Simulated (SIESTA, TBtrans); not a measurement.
# 5 atomic layers of ZnS(001), S-terminated, between Pt(100) leads (relaxed at zero bias, lead layers held): electron transport, part 2 of 2

A study of how the conductance of 5 atomic layers of ZnS(001), S-terminated, between Pt(100) leads (relaxed at zero bias, lead layers held) changes with the level of theory. The current runs along the third cell vector; the first and last atoms are layers of the leads.

SIESTA 5.4.2 and TBtrans 5.4.2; PBE, numerical atomic orbitals (DZP), PseudoDojo norm-conserving files converted to PSML; other levels are named step by step (the session's first sound run).

So far, conductance (G₀): step 5 (T(E) at 0 V, case PBE, DZP, periodic) 0.239. Also open channels of the lead: step 5 4.12.

**6. Self-consistent junction, 0 V, case basis SZP**

This step: PBE, numerical atomic orbitals (SZP), PseudoDojo norm-conserving files converted to PSML; periodic run of the junction (SIESTA 5.4.2).

Changed here: basis SZP. A smaller basis is cheaper as a rule and a larger one more complete; the conductance shows what that is worth. The electrode was run again at this level first.

Input file DEV.fdf:

```
SystemLabel DEV
NumberOfAtoms 31
NumberOfSpecies 3
%block ChemicalSpeciesLabel
  1 78 Pt
  2 16 S
  3 30 Zn
%endblock ChemicalSpeciesLabel
LatticeConstant 1.0 Ang
%block LatticeVectors
  3.970000 0.000000 0.000000
  0.000000 3.970000 0.000000
  0.000000 0.000000 32.128591
%endblock LatticeVectors
AtomicCoordinatesFormat Ang
%block AtomicCoordinatesAndAtomicSpecies
  0.000000 0.000000 0.992500 1
  1.985000 1.985000 0.992500 1
  1.985000 0.000000 2.977500 1
  0.000000 1.985000 2.977500 1
  0.000000 0.000000 4.962500 1
  1.985000 1.985000 4.962500 1
  1.985000 0.000000 6.947500 1
  0.000000 1.985000 6.947500 1
  0.000000 -0.000000 8.953699 1
  1.985000 1.985000 8.870599 1
  1.985000 -0.000000 10.840679 1
  -0.000000 1.985000 11.030451 1
  0.000000 0.000000 12.459182 2
  1.985000 0.000000 13.772072 3
  1.985000 1.985000 15.073537 2
  0.000000 1.985000 16.377115 3
  -0.000000 0.000000 17.686420 2
  1.985000 0.000000 19.113939 1
  -0.000000 1.985000 19.306351 1
  0.000000 -0.000000 21.199107 1
  1.985000 1.985000 21.281351 1
  1.985000 -0.000000 23.220651 1
  0.000000 1.985000 23.205612 1
  0.000000 0.000000 25.181091 1
  1.985000 1.985000 25.181091 1
  1.985000 0.000000 27.166091 1
  0.000000 1.985000 27.166091 1
  0.000000 0.000000 29.151091 1
  1.985000 1.985000 29.151091 1
  1.985000 0.000000 31.136091 1
  0.000000 1.985000 31.136091 1
%endblock AtomicCoordinatesAndAtomicSpecies
XC.Functional GGA
XC.Authors PBE
PAO.BasisSize SZP
PAO.EnergyShift 0.01 Ry
PAO.SplitNorm 0.15
Mesh.Cutoff 300 Ry
ElectronicTemperature 300 K
Spin non-polarized
MaxSCFIterations 200
SCF.MustConverge true
SCF.DM.Tolerance 0.0001
SCF.H.Tolerance 0.001 eV
SCF.Mixer.Method Pulay
SCF.Mixer.Weight 0.05
SCF.Mixer.History 10
WriteMullikenPop 1
%block kgrid.MonkhorstPack
  8 0 0 0.0
  0 8 0 0.0
  0 0 2 0.0
%endblock kgrid.MonkhorstPack
%block TS.Elecs
  Left
  Right
%endblock TS.Elecs
%block TS.Elec.Left
  HS ELEC.TSHS
  DM-init bulk
  chemical-potential Left
  semi-inf-direction -A3
  electrode-position 1
  bulk true
  Eta 0.0001 eV
  Out-of-core true
  tbt.Out-of-core false
%endblock TS.Elec.Left
%block TS.Elec.Right
  HS ELEC.TSHS
  DM-init bulk
  chemical-potential Right
  semi-inf-direction +A3
  electrode-position end -1
  bulk true
  Eta 0.0001 eV
  Out-of-core true
  tbt.Out-of-core false
%endblock TS.Elec.Right
%block TS.ChemPots
  Left
  Right
%endblock TS.ChemPots
%block TS.ChemPot.Left
  mu V/2
  contour.eq
    begin
      C-Left
      T-Left
    end
%endblock TS.ChemPot.Left
%block TS.Contour.C-Left
  part circle
  from -150.0 eV + V/2 to -10 kT + V/2
  points 40
  method g-legendre
%endblock TS.Contour.C-Left
%block TS.Contour.T-Left
  part tail
  from prev to inf
  points 10
  method g-fermi
%endblock TS.Contour.T-Left
%block TS.ChemPot.Right
  mu -V/2
  contour.eq
    begin
      C-Right
      T-Right
    end
%endblock TS.ChemPot.Right
%block TS.Contour.C-Right
  part circle
  from -150.0 eV - V/2 to -10 kT - V/2
  points 40
  method g-legendre
%endblock TS.Contour.C-Right
%block TS.Contour.T-Right
  part tail
  from prev to inf
  points 10
  method g-fermi
%endblock TS.Contour.T-Right
TS.Elecs.Neglect.Principal true
TS.Contours.Eq.Pole 2.5 eV
%block TS.Contours.nEq
  neq
%endblock TS.Contours.nEq
%block TS.Contour.nEq.neq
  part line
  from -|V|/2 - 5 kT to |V|/2 + 5 kT
  delta 0.02 eV
  method mid-rule
%endblock TS.Contour.nEq.neq
Diag.ParallelOverK true
SaveElectrostaticPotential true
DM.UseSaveDM true
SolutionMethod diagon
TS.HS.Save true
```

On the command line:

```sh
OMP_NUM_THREADS=1 mpirun -n 4 siesta DEV.fdf > szp.scf0.out
```

Run time: 4.1 min. Hardware: 4 MPI ranks of Arm Neoverse V1, shared host; peak memory 1.1 GiB.

This step gave:

```
free energy  : -104631.6223 eV
Fermi energy : -2.028 eV
orbitals     : 391
lead step    : -0.01500 eV
```

Counted from each run's Fermi level, the end layer's on-site energies lie 0.015 eV from those of the bulk electrode, a small step on average. The largest force on an atom between the electrode layers is 0.49 eV/Å.

**7. T(E) at 0 V, case basis SZP**

This step: PBE, numerical atomic orbitals (SZP), PseudoDojo norm-conserving files converted to PSML; Hamiltonian of the periodic cell between leads' self-energies (TBtrans 5.4.2).

Input file TBT.fdf:

```
TS.Voltage 0 eV
TBT.HS DEV.TSHS
%block TBT.k
  14 0 0 0.0
  0 14 0 0.0
  0 0 1 0.0
%endblock TBT.k
%block TBT.Contour.line
  from -1.02 eV to 1.02 eV
  delta 0.04 eV
  method mid-rule
%endblock TBT.Contour.line
TBT.T.Bulk true
TBT.DOS.Gf true
TBT.T.Eig 0
TBT.Elecs.Eta 0.0001 eV
%include DEV.fdf
```

On the command line:

```sh
OMP_NUM_THREADS=1 mpirun -n 4 tbtrans TBT.fdf > szp.tbt0.out
```

Run time: 3 min. Hardware: 4 MPI ranks; peak memory 0.2 GiB.

This step gave:

| Quantity | Value |
| --- | --- |
| transmission at the Fermi level | 0.1976 |
| open channels of the lead | 4.175 |
| conductance | 0.1795 G₀ |
| conductance per area | 8.83e13 S/m² |

One spin. Table of transmission by energy, zero at the Fermi level:

| energy (eV) | transmission |
| --- | --- |
| -1.000 | 0.0377 |
| -0.920 | 0.0342 |
| -0.800 | 0.0417 |
| -0.720 | 0.0595 |
| -0.600 | 0.0539 |
| -0.520 | 0.0596 |
| -0.440 | 0.0775 |
| -0.320 | 0.116 |
| -0.240 | 0.150 |
| -0.160 | 0.193 |
| -0.040 | 0.163 |
| 0.000 | 0.198 |
| 0.040 | 0.177 |
| 0.160 | 0.139 |
| 0.240 | 0.121 |
| 0.320 | 0.137 |
| 0.440 | 0.0961 |
| 0.520 | 0.0746 |
| 0.600 | 0.0558 |
| 0.720 | 0.0493 |
| 0.800 | 0.0475 |
| 0.920 | 0.0473 |
| 1.000 | 0.0481 |

The conductance is 0.180 G0, 25 % under that of the case PBE, DZP, periodic. Per area that is a resistance of 0.0113 Ω µm².

**8. The ladder of levels**

This step: transmission of one junction over levels of basis, functional and code, with cost (SIESTA post-processed).

The levels are set side by side. They share one geometry, unless a row names other leads, so they differ by the settings that each row names.

Times from shared hosts. Ladder, by row:

| level | program | T at E_F, sum over listed spins | conductance (G0) | r.m.s. of T(E) from the first row | core-minutes, all zero-bias steps |
| --- | --- | --- | --- | --- | --- |
| PBE, DZP, periodic | TBtrans | 0.2534 | 0.2388 | 0 | 75.5 |
| basis SZP | TBtrans | 0.1976 | 0.1795 | 0.06189 | 29.44 |

1e-10 stands for smaller values and for energies where a level's lead has no channel. Transmission against energy, zero at the Fermi level:

| energy (eV) | PBE, DZP, periodic | basis SZP |
| --- | --- | --- |
| -1.000 | 0.0531 | 0.0377 |
| -0.920 | 0.0516 | 0.0342 |
| -0.880 | 0.0504 | 0.0367 |
| -0.800 | 0.0577 | 0.0417 |
| -0.720 | 0.0826 | 0.0595 |
| -0.640 | 0.0682 | 0.0489 |
| -0.600 | 0.0760 | 0.0539 |
| -0.520 | 0.0845 | 0.0596 |
| -0.440 | 0.116 | 0.0775 |
| -0.360 | 0.138 | 0.0973 |
| -0.320 | 0.166 | 0.116 |
| -0.240 | 0.203 | 0.150 |
| -0.160 | 0.246 | 0.193 |
| -0.120 | 0.230 | 0.164 |
| -0.040 | 0.225 | 0.163 |
| 0.000 | 0.253 | 0.198 |
| 0.040 | 0.236 | 0.177 |
| 0.120 | 0.225 | 0.149 |
| 0.160 | 0.217 | 0.139 |
| 0.240 | 0.176 | 0.121 |
| 0.280 | 0.214 | 0.126 |
| 0.320 | 0.201 | 0.137 |
| 0.360 | 0.168 | 0.106 |
| 0.440 | 0.126 | 0.0961 |
| 0.480 | 0.170 | 0.0930 |
| 0.520 | 0.157 | 0.0746 |
| 0.600 | 0.137 | 0.0558 |
| 0.640 | 0.133 | 0.0531 |
| 0.720 | 0.132 | 0.0493 |
| 0.800 | 0.135 | 0.0475 |
| 0.880 | 0.142 | 0.0468 |
| 0.920 | 0.146 | 0.0473 |
| 1.000 | 0.157 | 0.0481 |

**9. Summary of results**

| Property | Result |
| --- | --- |
| conductance, PBE, DZP, periodic | 0.239 G₀ |
| conductance, basis SZP | 0.180 G₀ |
| largest force component left on a free atom in the relaxation shown, at its settings | 0.0598 eV/Å |

What this shows: The conductance is 0.239 G0 by PBE, DZP, periodic and spans 0.180 (basis SZP) to 0.239 G0 (PBE, DZP, periodic) over the 2 levels of the ladder counted here; side tests aren't counted. So the choice matters moderately. In the case PBE, DZP, periodic the junction passes 5.8 % of what the lead's channels allow. Among rungs that give a conductance the cost spans 29 to 76 core-minutes on shared hosts, where costs within about 30 % count as alike and the number of cycles enters too; no other level comes within 10 % of the conductance by PBE, DZP, periodic. In the case basis SZP T(E) doesn't run one way near the Fermi level; it lies from 0.16 to 0.20 within 0.08 eV. The transverse mesh and the energy step were not refined, so the conductance is not shown to be converged. The barrier is strained to the lead's lattice, with one termination and registry; semilocal functionals give it too small a gap. Spin-orbit coupling is left out. Of the session's 8 records, 1 is not shown: repeated electrode runs and relaxations, cycles of the same form as earlier ones, some side tests of settings, or summaries that rest on unsound runs.

[Logs are printed without paths, hosts, clocks, repeated set-up lines and the standing remarks that a program may print on its own settings, such as how far it seeks lower states.]

[Hosts, paths, dates, database ids (printed as entryN), source tags and the programs' standing remarks are cut or masked in the printed files.]
